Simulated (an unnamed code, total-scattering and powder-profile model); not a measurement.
# What does this PDF say?

The sample is crystalline ScMo. G(r) = 4πr[ρ(r) − ρ₀] is calculated in real space: each pair gives a Gaussian of variance (Ui + Uj)(1 − δ₂/r² + Qbroad²r²) and weight bi bj/⟨b⟩², damped by exp(−(Qdamp r)²/2) and cut at Qmax. Settings: X-ray weights (bi = Z), Uiso Mo 0.003, Sc 0.0041 Å², Qmax 18 Å⁻¹, Qdamp 0.04 Å⁻¹, Qbroad 0.02 Å⁻¹, δ₂ 2.5 Å², r up to 20.0 Å.

```tsv
r (Å)	G (Å⁻²)
0.90	-0.83
1.10	-0.49
1.20	-0.85
1.40	-0.80
1.50	-0.80
1.70	-1.30
1.80	-0.79
2.00	-1.91
2.20	-1.15
2.30	-2.44
2.50	-0.51
2.60	-2.73
2.80	5.49
3.00	12.90
3.10	1.31
3.30	-2.07
3.40	-1.16
3.60	-3.04
3.70	-1.64
3.90	-3.57
4.10	2.30
4.20	1.74
4.40	-3.30
4.50	-3.43
4.70	-2.62
4.80	-2.37
5.00	8.29
5.20	3.30
5.30	-4.54
5.50	0.32
5.60	4.76
5.80	4.14
6.00	-3.68
6.10	-3.98
6.30	-4.63
6.40	-2.48
6.60	1.87
6.70	-3.44
6.90	0.62
7.10	1.96
7.20	-1.51
7.40	-1.97
7.50	2.27
7.70	10.56
7.90	-1.15
8.00	-2.85
8.20	-5.51
8.30	-5.15
8.50	-1.47
8.60	-0.59
8.80	-1.66
9.00	0.40
9.10	6.64
9.30	0.89
9.40	-2.72
9.60	-0.15
9.70	-1.44
9.90	-0.34
10.10	5.41
10.20	1.01
10.40	-0.20
10.50	3.16
10.70	-5.08
10.90	-2.21
11.00	-2.89
11.20	3.14
11.30	4.61
11.50	2.83
11.60	5.03
11.80	-3.96
```

**Question.** Assign the peaks at low r and give the coordination.

| maximum (Å) | G (Å⁻²) | heaviest pairs near it |
| --- | --- | --- |
| 2.93 | 16.3 | Mo–Mo 2.921 Å, 6 per Mo on average; Mo–Sc 2.948 Å, 6 per Mo on average; Sc–Sc 2.921 Å, 6 per Sc on average |
| 4.13 | 2.6 | Mo–Sc 4.150 Å, 6 per Mo on average |

Weights bi bj/⟨b⟩² an atom pair: Mo–Mo 1.78, Mo–Sc 0.89, Sc–Sc 0.44.

Below the shortest distance G follows −4πρ₀r with ρ₀ = 0.0560 Å⁻³, a slope of -0.703 Å⁻³. The cut at Qmax adds ripples of period 2π/Qmax = 0.35 Å.

The structure:

Space group P-6m2 (no. 187), a = 2.9205 Å, c = 4.8367 Å.

```csv
site,atom,x,y,z
1f,Mo,2/3,1/3,1/2
1a,Sc,0,0,0
```

The structure is made up (other elements in a known structure type) and was relaxed with DFT (PBEsol) in that symmetry; it need not be stable.

Cost of the run (unnamed code, cell relaxation, PBEsol, ScMo, 2 atoms, k-mesh 10×10×6, cutoff 420 eV): 4.5 s of wall time on 4 threads of Arm Neoverse V2, shared host.

[Logs are printed without paths, hosts, clocks, repeated set-up lines and the standing remarks that a program may print on its own settings, such as how far it seeks lower states.]

[A formula made up here can match a known compound.]
